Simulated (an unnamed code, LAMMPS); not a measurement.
## Atom list for Liquid methanol at 298 K (108 atoms)

This is the geometry as built. Method: Kohn-Sham DFT, PBE+D4, PAW (set soft_2), plane waves (unnamed code); cutoff 420 eV, Γ point, fixed occupations; density 0.791 g/cm³.

Cell vectors (Å):

```
10.658 0.000 0.000
0.000 10.658 0.000
0.000 0.000 10.658
```

Positions (Å):

```
1 C 6.440 1.275 10.230
2 O 5.433 0.991 9.278
3 H 7.459 1.102 9.780
4 H 6.297 0.790 0.503
5 H 6.434 2.390 10.361
6 H 4.588 1.288 9.724
7 C 4.021 5.775 7.379
8 O 3.131 4.685 7.412
9 H 4.893 5.591 6.763
10 H 4.406 5.882 8.437
11 H 3.508 6.672 7.065
12 H 2.562 4.930 8.218
13 C 8.654 5.298 4.391
14 O 9.125 6.542 4.017
15 H 8.542 4.729 3.489
16 H 7.772 5.404 5.043
17 H 9.306 4.624 4.961
18 H 9.337 6.888 4.888
19 C 5.849 6.021 2.077
20 O 5.216 5.993 0.769
21 H 5.264 6.776 2.681
22 H 6.886 6.243 1.910
23 H 5.726 4.964 2.441
24 H 5.458 5.187 0.225
25 C 6.534 2.813 7.390
26 O 7.683 3.306 6.702
27 H 6.665 3.282 8.339
28 H 6.539 1.746 7.426
29 H 5.657 3.166 6.902
30 H 7.752 4.297 6.890
31 C 9.071 9.294 1.546
32 O 8.812 10.172 2.563
33 H 10.037 8.823 1.769
34 H 9.082 9.796 0.611
35 H 8.344 8.513 1.665
36 H 7.834 10.299 2.506
37 C 2.285 8.484 3.324
38 O 3.033 8.712 4.464
39 H 2.570 7.603 2.831
40 H 2.177 9.359 2.660
41 H 1.311 8.027 3.586
42 H 2.618 9.471 4.896
43 C 1.989 2.137 0.165
44 O 2.984 2.120 9.800
45 H 1.074 1.828 10.288
46 H 1.858 3.078 0.680
47 H 2.158 1.274 0.770
48 H 2.613 2.664 9.070
49 C 10.643 3.629 7.948
50 O 1.029 4.166 8.733
51 H 10.505 4.252 7.040
52 H 9.675 3.456 8.401
53 H 0.316 2.674 7.661
54 H 0.617 4.910 9.228
55 C 0.049 8.154 7.432
56 O 9.609 7.545 6.708
57 H 10.330 9.170 7.725
58 H 0.875 8.165 6.740
59 H 0.207 7.455 8.263
60 H 9.157 8.296 6.253
61 C 5.441 0.870 3.781
62 O 5.966 10.358 3.226
63 H 4.559 0.581 4.378
64 H 5.130 1.581 3.088
65 H 6.132 1.356 4.492
66 H 6.024 9.652 3.941
67 C 8.083 6.786 9.241
68 O 7.696 6.106 8.073
69 H 7.676 6.369 10.182
70 H 7.842 7.876 8.988
71 H 9.161 6.727 9.339
72 H 8.260 6.533 7.403
73 C 2.792 0.272 7.123
74 O 2.472 0.457 5.777
75 H 2.836 9.874 7.308
76 H 1.998 0.792 7.636
77 H 3.792 0.771 7.232
78 H 2.429 1.447 5.704
79 C 3.599 8.990 10.557
80 O 3.065 7.731 0.328
81 H 4.203 9.371 0.750
82 H 2.821 9.679 10.374
83 H 4.138 8.815 9.656
84 H 3.815 7.159 0.607
85 C 5.746 8.674 6.235
86 O 5.601 8.118 4.963
87 H 4.999 8.302 6.897
88 H 5.744 9.752 6.079
89 H 6.712 8.345 6.648
90 H 4.671 8.263 4.680
91 C 9.581 0.289 5.532
92 O 9.124 9.610 5.249
93 H 10.363 0.495 4.769
94 H 9.886 0.412 6.530
95 H 8.881 1.084 5.449
96 H 8.876 9.725 4.334
97 C 0.172 5.511 0.954
98 O 0.624 6.227 10.508
99 H 0.999 5.133 1.539
100 H 10.161 4.747 0.649
101 H 10.256 6.171 1.610
102 H 1.385 6.821 0.154
103 C 2.168 4.074 4.369
104 O 2.764 3.157 5.245
105 H 2.874 4.906 4.342
106 H 1.192 4.343 4.822
107 H 2.031 3.642 3.373
108 H 2.880 3.599 6.089
```

Predict the forces and charges.

Columns: atom, q, fx, fy, fz (forces in eV/Å, q the Löwdin charge in e).

```
1 -0.22 0.927 1.979 -1.849
2 -0.53 -0.789 -0.497 0.782
3 0.18 -0.790 -0.377 0.394
4 0.20 0.007 -0.781 1.213
5 0.14 0.141 -0.358 0.523
6 0.38 0.409 -0.174 -0.851
7 -0.22 1.081 -0.038 1.585
8 -0.50 -0.745 0.296 1.219
9 0.21 0.165 -0.174 -0.457
10 0.17 -0.028 0.473 -0.840
11 0.18 -0.164 0.696 -0.232
12 0.39 0.111 -1.290 -1.680
13 -0.22 -0.541 -1.206 0.399
14 -0.52 0.735 0.581 -0.106
15 0.20 -1.003 -0.497 -0.705
16 0.16 -0.500 -0.321 -0.541
17 0.16 0.815 0.321 0.373
18 0.39 0.665 1.130 0.412
19 -0.20 -1.579 -1.332 -0.561
20 -0.52 -0.295 -0.341 -1.056
21 0.21 0.916 -0.776 -0.389
22 0.20 0.800 0.458 0.527
23 0.19 0.287 0.951 0.584
24 0.40 -0.179 1.101 1.041
25 -0.23 1.291 1.235 -0.371
26 -0.54 0.934 1.111 -0.851
27 0.18 -0.791 -0.131 1.441
28 0.21 0.188 -0.767 0.059
29 0.19 -1.284 0.226 -0.374
30 0.37 -0.243 -1.551 -0.019
31 -0.22 1.133 -1.624 0.596
32 -0.51 -1.103 1.960 1.608
33 0.20 0.246 0.003 -0.358
34 0.19 -0.052 0.217 -1.430
35 0.19 -0.593 -0.994 -0.871
36 0.39 0.061 0.459 0.629
37 -0.24 -2.101 -0.329 -0.040
38 -0.50 0.672 -0.144 0.608
39 0.21 1.768 -0.920 -1.280
40 0.18 0.072 -0.270 0.020
41 0.18 -0.710 1.011 0.278
42 0.40 0.156 0.821 0.521
43 -0.23 -0.858 -1.115 -1.755
44 -0.50 0.246 0.733 -0.093
45 0.18 -0.513 0.542 0.427
46 0.19 0.115 0.337 0.317
47 0.21 0.561 -0.369 1.156
48 0.40 0.427 -0.082 0.322
49 -0.24 0.094 0.796 -1.187
50 -0.51 -0.882 0.447 1.176
51 0.17 -0.178 -0.249 0.138
52 0.20 -0.368 0.388 0.699
53 0.20 0.468 -1.550 -0.823
54 0.39 0.667 0.213 0.361
55 -0.21 -1.619 -0.336 -0.115
56 -0.53 -0.650 -0.367 -0.065
57 0.18 0.905 -0.639 0.212
58 0.20 0.853 0.412 -0.057
59 0.20 0.420 0.580 0.217
60 0.38 0.201 0.152 -0.309
61 -0.24 -0.217 -1.050 2.905
62 -0.52 1.004 -1.160 -0.500
63 0.18 -0.152 0.372 -0.026
64 0.22 -0.412 1.151 -1.807
65 0.17 0.188 0.106 -0.110
66 0.38 -0.203 0.386 -0.749
67 -0.20 0.196 1.585 -0.389
68 -0.54 -0.745 -1.360 -0.311
69 0.19 -0.490 0.300 -0.551
70 0.16 0.054 -0.814 1.381
71 0.17 0.589 0.078 0.302
72 0.38 0.340 0.122 -0.344
73 -0.21 1.178 1.145 -0.471
74 -0.53 -0.603 0.208 -1.618
75 0.19 0.053 -0.643 0.563
76 0.17 -0.154 -0.062 1.344
77 0.18 -0.542 -0.563 0.939
78 0.38 0.014 -0.301 -0.992
79 -0.23 0.703 -1.157 1.754
80 -0.54 -0.797 -0.404 0.083
81 0.19 0.208 0.232 -0.645
82 0.21 -1.283 0.796 -0.264
83 0.21 0.968 0.289 -0.867
84 0.39 0.007 -0.073 -0.333
85 -0.21 1.109 0.274 -0.232
86 -0.53 0.354 -0.839 -1.395
87 0.18 -0.937 0.052 0.850
88 0.17 -0.076 0.526 0.946
89 0.19 -0.004 0.206 -0.081
90 0.38 -0.320 0.083 0.087
91 -0.25 0.952 -0.477 -1.698
92 -0.52 -0.198 1.049 1.495
93 0.19 0.130 0.204 0.781
94 0.20 1.056 -0.406 1.468
95 0.21 -1.608 0.592 -0.527
96 0.40 -0.433 -0.599 -1.694
97 -0.24 -0.206 1.140 1.210
98 -0.51 1.252 1.138 -0.804
99 0.17 0.410 -0.598 0.361
100 0.21 -0.554 -1.135 -0.465
101 0.19 -0.203 0.123 0.410
102 0.39 -0.561 -0.529 -0.666
103 -0.20 -0.351 0.356 0.709
104 -0.52 0.374 -2.182 -0.456
105 0.19 -0.349 0.717 -0.511
106 0.18 0.071 0.460 -0.636
107 0.20 0.031 -0.137 0.003
108 0.39 0.180 0.772 0.979
```

The force components of 0.80 eV/Å r.m.s. hold both thermal displacement and the mismatch between the potential that made the cell and DFT, above all in bond lengths inside molecules. The network of contacts between molecules at the start is that of the classical potential that made the cell, and needn't be the one that DFT or experiment would give. Only the Γ point is sampled, in a cell whose shortest periodic width is 11 Å. The Löwdin charges lack the electrons that the projection spills, 0.035 e an atom on average.

The r.m.s. force component is 0.801 eV/Å; the longest force, 3.10 eV/Å, acts on C61.

Measured cost: 9.6 s on 4 threads of Intel Xeon Platinum 8375C at 2.90GHz (Ice Lake), shared host (unnamed code, SCF and DOS, PBE+D4, H4CO, 108 atoms, k-mesh 1×1×1, cutoff 420 eV).

[Logs are printed without paths, hosts, clocks, repeated set-up lines and the standing remarks that a program may print on its own settings, such as how far it seeks lower states.]

[Hosts, paths, dates, database ids (printed as entryN), source tags and the programs' standing remarks are cut or masked in the printed files.]
